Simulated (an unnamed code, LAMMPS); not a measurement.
# A vacancy of Si at several sites of glassy 72SiO2-17Al2O3-6BaO-6ZnO (mol %) (116 atoms), part 2 of 3

Aim: make a vacancy of Si at several sites of glassy 72SiO2-17Al2O3-6BaO-6ZnO (mol %) (116 atoms), relax each, and compare their energies.

unnamed code; Kohn-Sham DFT, PBE, PAW (set soft_2), plane waves.

The cell: 26 Si, 12 Al, 2 Ba, 2 Zn and 74 O. The quench rate of 50 K/ps is orders of magnitude faster than experiment. The network of bonds at the start is that of the classical potential that made the cell. Sampling is at Γ alone, for a cell whose shortest periodic width is 12 Å. The levels lack spin–orbit coupling.

So far. Step 2 (Single point at the start): The r.m.s. force at the start is 1.3 eV/Å. Step 3 (Relaxation): The relaxation converged after 19 steps, 9.92 eV below its start, with a largest force component of 0.047 eV/Å.

### Step 4. Single point at the relaxed geometry

One more single point at the end of the walk gives the fuller output and checks the residual forces.

Input file input.yaml:

```yaml
crystal:
  lattice:
    - [12.2021, 0.0, 0.0]
    - [0.0, 12.2021, 0.0]
    - [0.0, 0.0, 12.2021]
  atoms:
    - { symbol: Si, position: [0.8511, 0.06283, 0.86888] }
    - { symbol: Si, position: [0.85628, 0.49007, 0.19347] }
    - { symbol: Si, position: [0.45781, 0.47059, 0.28819] }
    - { symbol: Si, position: [0.9648, 0.3025, 0.55375] }
    - { symbol: Si, position: [0.681, 0.10199, 0.01842] }
    - { symbol: Si, position: [0.33059, 0.87749, 0.22793] }
    [... 104 atom lines left out ...]
    - { symbol: O, position: [0.22548, 0.96117, 0.23467] }
    - { symbol: O, position: [0.72056, 0.8176, 0.58231] }
    - { symbol: O, position: [0.99685, 0.29434, 0.42607] }
    - { symbol: O, position: [0.24254, 0.21559, 0.30731] }
    - { symbol: O, position: [0.67634, 0.79925, 0.96738] }
    - { symbol: O, position: [0.94537, 0.54083, 0.10795] }
kpoints:
  mp_grid: { grid: [1, 1, 1] }
hamiltonian:
  xc: pbe
scf:
  occupations: { method: fixed }
output:
  forces: true
  stress: true
  populations: true
  dos:
    method: { smearing: { sigma: 0.15 } }
    de: 0.1
    projected: { site_lists: { Al: [Al], Ba: [Ba], O: [O], Si: [Si], Zn: [Zn] } }
  eigenvalues: true
  write_density: true
  write_potential: true
  volumetric_format: npy
```

On the command line:

```console
> dft run input.yaml --threads 4 --pin off --max-ram 8192MiB --backend cpu --events-out ev --progress --plain --runs-dir out
```

Numbers of over 12 decimals in the logs are rounded to 6 here.

The log of the run:

```text
[...]
Crystal: 116 atoms, lattice volume = 1816.786 Å³
Basis set: ecut = 420 eV, 35513 PW (Γ), exchange–correlation on 180×180×180 points (8 copies of the dense FFT grid, shifted against one another)
Bands: 430, of which v1, the nominal top of the filled ones, is band 314 counted from 1 (313 counted from 0)
Symmetry: 1 space group operations
[...]
k-points: 1
[...]
SCF iter   1: F=—  HF=-83638.491303 eV  |F-HF|=—  |Δ(HF+E_count)|=         —  Δρ=2.13e-3  dr2=1.12e-1  ethr=1.77e-3  ⟨swp⟩=4.0  Hψ=1679  notcnv=0  defer=113
[...]
SCF iter   9: F=-83638.505498 eV  HF=-83638.505498 eV  |F-HF|=2.85e-9  |Δ(HF+E_count)|=   1.02e-7  Δρ=1.48e-6  dr2=3.36e-8  ethr=1.59e-11  ⟨swp⟩=26.0  Hψ=4589  notcnv=0
SCF 1 converged in 9 iterations: F = -83638.505498 eV  dr2 = 3.36e-8
[...]
WARN: The output density's exchange-correlation potential varies sharply where the density is thin. Do not read a vacuum level from v_tot or v_xc, or from such a field of the output density. On a cell that repeats whose density bears no net charge and no dipole along the vacuum's axis use v_es (v_loc + v_h of the components); [...]
SCF converged after 9 iterations
Free energy (F): -83638.505498 eV
[...]
Internal energy: -83638.505498 eV  (E = F + TS)
E sigma→0 (E₀):  -83638.505498 eV
Fermi energy:    2.098452 eV
[...]
--- Forces (eV/Å), atoms counted from 1 ---
  atom   1  Si    -0.00602011    -0.00273403    -0.01015170
  atom   2  Si     0.00378919    -0.03058601    -0.01856429
  atom   3  Si     0.00520491    -0.00272490     0.00327448
  atom   4  Si     0.01080640    -0.00751973    -0.00752337
  atom   5  Si    -0.02385416    -0.01026782    -0.01225363
  atom   6  Si    -0.00059471    -0.01673500    -0.02473612
  atom   7  Si     0.00202226     0.01328851    -0.02261772
  atom   8  Si     0.01327964    -0.00717886    -0.01927541
  atom   9  Si    -0.01383627     0.00098235    -0.00586792
  atom  10  Si    -0.00538901     0.01980993     0.01185095
  atom  11  Si    -0.00442087    -0.00400131    -0.01653515
  atom  12  Si    -0.00080696     0.00455398     0.00294668
  atom  13  Si     0.03820369    -0.00377911    -0.01729339
  atom  14  Si     0.01200883    -0.00688985     0.00260235
[...]
atom 115  O     -0.00168577     0.00757573    -0.00490977
  atom 116  O      0.00918092     0.00388669     0.00872547
  max |Σ_I F_I| component: 6.47e-5 eV/Å
--- Stress (GPa, compression-positive) ---
       -2.518598      -0.644926       0.751218
       -0.644926      -2.067766      -1.249934
        0.751225      -1.249934      -0.816513
  P = ⅓ Tr σ = -1.8010 GPa (-18.010 kbar)
--- Band table (eV) ---
[...]
--- Löwdin populations: 116 sites ---
  site symbol       q [e]
     0     Si      2.2444
     1     Si      2.2875
     2     Si      2.2705
[...]
115      O      6.8333
  spilling = 0.012108 (of n_electrons = 628.000000)
```

Elapsed: 36 s, on 4 threads of Arm Neoverse V2, shared host; peak memory 2.7 GiB.

The program notes that the exchange-correlation potential is rough where the density is thin.

Read from the output:

* free energy: -83638.5055 eV
* free energy per atom: -721.0216 eV/atom
* SCF cycles: 9
* pressure: -1.801 GPa
* r.m.s. force component: 0.01227 eV/Å
* longest force: 0.05897 eV/Å
* Fermi energy: 2.098 eV
* gap (highest filled to lowest empty level): 3.665 eV
* spilling of the projection: 0.01211

### Step 5. Vacancy of Si, site Si5

The site has 4 bonded neighbours (O4) at 1.66 Å on average, by cutoffs that count no bonds between two metal atoms or like ions. The change is made in the relaxed cell and the atoms are relaxed again, with spin allowed.

Input file input.yaml:

```yaml
crystal:
  lattice:
    - [12.2021, 0.0, 0.0]
    - [0.0, 12.2021, 0.0]
    - [0.0, 0.0, 12.2021]
  atoms:
    [... atom lines 1 to 1 left out ...]
    - { symbol: Si, position: [0.85628, 0.49007, 0.19347] }
    - { symbol: Si, position: [0.45781, 0.47059, 0.28819] }
    - { symbol: Si, position: [0.9648, 0.3025, 0.55375] }
    - { symbol: Si, position: [0.33059, 0.87749, 0.22793] }
    - { symbol: Si, position: [0.31898, 0.4667, 0.78933] }
    - { symbol: Si, position: [0.09426, 0.97889, 0.26328] }
    - { symbol: Si, position: [0.84439, 0.08564, 0.61466] }
    [... atom lines 9 to 115 left out ...]
magnetization:
  spin_polarized: true
kpoints:
  mp_grid: { grid: [1, 1, 1] }
hamiltonian:
  xc: pbe
scf:
  occupations: { method: fermi_dirac, width: 0.025 }
  lower_state_search: "off"
output:
  forces: true
  eigenvalues: true
relax:
  f_tol: 0.05
  max_steps: 90
```

The log of the run:

```text
Engine: dft, aarch64-unknown-linux-gnu
Pseudopotentials: kind: paw
Pseudopotential: Si, paw, valence charge 4, recommended cutoff 420 eV (normal), Si.paw
Pseudopotential: Al, paw, valence charge 3, recommended cutoff 420 eV (normal), Al.paw
Pseudopotential: Ba, paw, valence charge 10, recommended cutoff 420 eV (normal), Ba.paw
Pseudopotential: Zn, paw, valence charge 12, recommended cutoff 420 eV (normal), Zn.paw
Pseudopotential: O, paw, valence charge 6, recommended cutoff 420 eV (normal), O.paw
[... 5 lines on functional and potentials left out ...]
Crystal: 115 atoms, lattice volume = 1816.786 Å³
Basis set: ecut = 420 eV, 35513 PW (Γ), exchange–correlation on 180×180×180 points (8 copies of the dense FFT grid, shifted against one another)
Bands: 429, of which v1, the nominal top of the filled ones, is band 312 counted from 1 (311 counted from 0)
Symmetry: 1 space group operations
Space group: P1 (ITA 1), of the structure as read, at distance tolerance 1.2e-4 Å
Magnetic group: BNS 1.1 (UNI 1), of the structure as read, at distance tolerance 1.2e-4 Å
k-points: 1
[... 11 lines on functional and potentials left out ...]
Initial density: superposition of atomic densities (chi_scale 0.1, normalization cell, long waves kept (reshape's long-wave potential 0.76 eV rms))
Starting moments: Σ|m| = 2.4 μB on 4 of 115 sites
Initial wavefunctions: pseudopotential atomic-orbital guess
Functional: x = pbe(κ = 0.804, μ = 0.219515), c = pbe(β = 0.066725)
SCF iter   1: F=—  HF=-83054.323076 eV  |F-HF|=—  |Δ(HF+E_count)|=         —  Δρ=5.60e-2 (↑5.31e-2 ↓5.60e-2)  dr2=2.35e2  dr2_m=1.10e0  M=2.562 μB ∫|m|=2.805 μB  β_m=0.30  ethr=3.10e-3  ⟨swp⟩=9.0  Hψ=4762  notcnv=0  defer=156
preconditioner: auto → none  [metal: Δε(μ)=0.047 eV  Ē_g=15.436 eV  σ=0.025 eV  W_gap=0.44  n_scr=364 (ndim 8)  ℏωp=21.7 eV  f_vac=0.168  D(μ)=16.17/eV (n_scr^D=80)  sad-step TF]
SCF iter   2: F=—  HF=-83012.742028 eV  |F-HF|=—  |Δ(HF+E_count)|=    4.16e1  Δρ=3.59e-2 (↑2.94e-2 ↓3.59e-2)  dr2=1.05e2  dr2_m=1.68e0  M=3.368 μB ∫|m|=3.583 μB  β_m=0.30  ethr=3.10e-3  ⟨swp⟩=2.5  Hψ=1621  notcnv=0  defer=222
SCF iter   3: F=—  HF=-83002.005438 eV  |F-HF|=—  |Δ(HF+E_count)|=    1.07e1  Δρ=3.23e-2 (↑2.49e-2 ↓3.23e-2)  dr2=6.90e1  dr2_m=9.16e-1  M=2.097 μB ∫|m|=2.412 μB  β_m=0.30  ethr=3.10e-3  ⟨swp⟩=4.0  Hψ=1838  notcnv=0  defer=216
SCF iter   4: F=—  HF=-82991.552197 eV  |F-HF|=—  |Δ(HF+E_count)|=    1.05e1  Δρ=2.51e-2 (↑2.05e-2 ↓2.51e-2)  dr2=5.37e1  dr2_m=4.98e-1  M=1.548 μB ∫|m|=1.855 μB  β_m=0.30  ethr=3.10e-3  ⟨swp⟩=3.0  Hψ=1525  notcnv=0  defer=218
[...]
relax step  15: F+E_penalty+E_count = -82989.42385001 eV  Δ(F+E_penalty+E_count) = -2.182e-2 eV  max|allowed force component| = 1.357e-1 eV/Å  Δτ_max = 0.0843 Å  (14 SCF iters, dr2 threshold 2.03e-5 eV, accepted)
[...]
spin=Collinear: Resta preconditioning applied to the charge; magnetization (m = ρ↑ − ρ↓) channel mixes plain (no charge-response kernel on spin).
Step cancelled. What follows is not a result of the run: it is the report of the last solve that finished, which converged after 14 SCF iterations.
Magnetization: 3.9802 μB (313.9901 up, 310.0099 down)
Absolute magnetization: 4.2944 μB (∫|ρ↑−ρ↓|, with the PAW one-centre terms)
Spin contamination: 0.0215 ħ² per cell (⟨S²⟩ above its minimum at these occupations)
Per-site moments (μB) at R_I (Å): [(-0.0019583, 0.665510), (-0.000587811, 0.665130), (0.000130542, 0.659328), (-7.709590080608561e-5, 0.659892), (-5.4484452825792246e-5, [...]
Free energy (F): -82989.423850 eV
Harris-Foulkes:  -82989.423854 eV  (|F-HF|=3.61e-6)
Internal energy: -82989.382430 eV  (E = F + TS)
E sigma→0 (E₀):  -82989.403140 eV
Entropy (-TS):   -0.041420 eV (-0.360 meV/atom)
Fermi energy:    1.866285 eV
--- Per-component energies (eV) ---
  E_band       = -3344.675474
  E_kinetic    = 15142.078627
  E_local      = -60632.416977  (includes V_loc(G=0)·N_el)
  E_nonlocal   = 5613.166602
  E_hartree    = 24565.080855
  E_xc         = -7962.956457
  E_vxc        = -8906.269475  (∫ρ·V_xc dr)
  E_paw        = -44295.668082  (= ΣΔE_a)
  E_vpaw       = -3691.652403  (= ΣTr[D̂ρ^β])
  E_aug_tail   = 0.186530  (compensation charges beyond the density's cutoff)
  E_ewald      = -15418.853528
  E_smearing   = -0.041420  (= −TS)
  E_closure    = -0.000000  (closes the sum)
  Σ components = -82989.423850   (vs F -82989.423850, Δ=0.00e0)
--- Forces (eV/Å), atoms counted from 1 ---
  atom   1  Si     0.11685853     0.04137770    -0.09932149
  atom   2  Si     0.00737326    -0.03985623    -0.05711652
  atom   3  Si     0.02251425     0.00057332    -0.02972201
  atom   4  Si     0.03017341    -0.01087002    -0.01403358
  atom   5  Si    -0.00188771    -0.08181209     0.06390530
  atom   6  Si     0.00268241    -0.00376852    -0.03314625
  atom   7  Si    -0.00230359     0.02813733     0.03745877
  atom   8  Si    -0.01768035     0.01315267     0.10065103
[...]
atom  13  Si    -0.00358062     0.05052439    -0.00745846
  atom  14  Si     0.00835298    -0.02782702    -0.00439811
[...]
atom 114  O      0.01274520    -0.01901703     0.02157002
  atom 115  O     -0.06886419    -0.00969223     0.02378497
  max |Σ_I F_I| component: 1.36e-3 eV/Å
--- Band table (eV) ---
  k-point 0 ↑: bands = ["-23.7812", "-23.2894", "-18.2495", "-18.1201", [... 413 levels ...], "11.7589", "11.8002", "11.8305", "11.8590", "11.8920", "11.8958", "11.9105", "11.9691", "11.9963", "12.0106", "12.0395", "12.0448"]
  k-point 0 ↓: bands = ["-23.7807", "-23.2898", "-18.2473", "-18.1176", [... 413 levels ...], "11.7708", "11.8104", "11.8426", "11.8749", "11.9049", "11.9092", "11.9205", "11.9821", "12.0132", "12.0202", "12.0458", "12.0554"]
End of that report.
Error: SIGTERM received: cancelled by the caller after 1 completed SCF iterations
```

It took 19 min on 4 threads; peak memory 4.4 GiB.

The relaxation was stopped at its limit after 15 steps, 1.64 eV below its start, with a largest force component of 0.14 eV/Å.

The surroundings of the place of the removed atom, after relaxation: 11 atoms, nearest first, with positions taken from that point. Atoms keep their numbers of the cell before the removal, where the removed atom was number 5.

| atom | x | y | z | distance (Å) | bonds |
| --- | --- | --- | --- | --- | --- |
| O44 | -1.47 | -0.89 | -0.87 | 1.93 | 2 |
| O70 | 1.26 | -1.38 | 0.83 | 2.05 | 2 |
| O105 | 1.46 | 1.01 | -1.11 | 2.10 | 2 |
| O74 | 1.14 | -1.63 | -1.52 | 2.51 | 2 |
| O88 | -1.55 | 2.05 | 0.39 | 2.60 | 2 |
| Si1 | 2.12 | -0.32 | -1.75 | 2.77 | 4 |
| Al37 | -0.59 | -2.25 | -1.58 | 2.81 | 5 |
| Ba39 | 2.42 | 1.06 | 1.36 | 2.98 | 6 |
| Al29 | 1.34 | -3.12 | 0.55 | 3.44 | 4 |
| Zn41 | -0.47 | 3.42 | 1.03 | 3.60 | 3 |
| Ba40 | -3.57 | 0.48 | -0.18 | 3.61 | 5 |

The column of bonds counts only the pairs O-Si within 2.16 Å, O-Al within 2.33 Å, O-Ba within 3.29 Å, O-Zn within 2.20 Å; other neighbours, such as metal atoms beside each other in a compound, aren't counted, and periodic images can show an atom twice.

The largest move is 1.53 Å, by Ba39.

(Part 2 of 3 ends here.)

[Logs are printed without paths, hosts, clocks, repeated set-up lines and the standing remarks that a program may print on its own settings, such as how far it seeks lower states.]

[Hosts, paths, dates, database ids (printed as entryN), source tags and the programs' standing remarks are cut or masked in the printed files.]
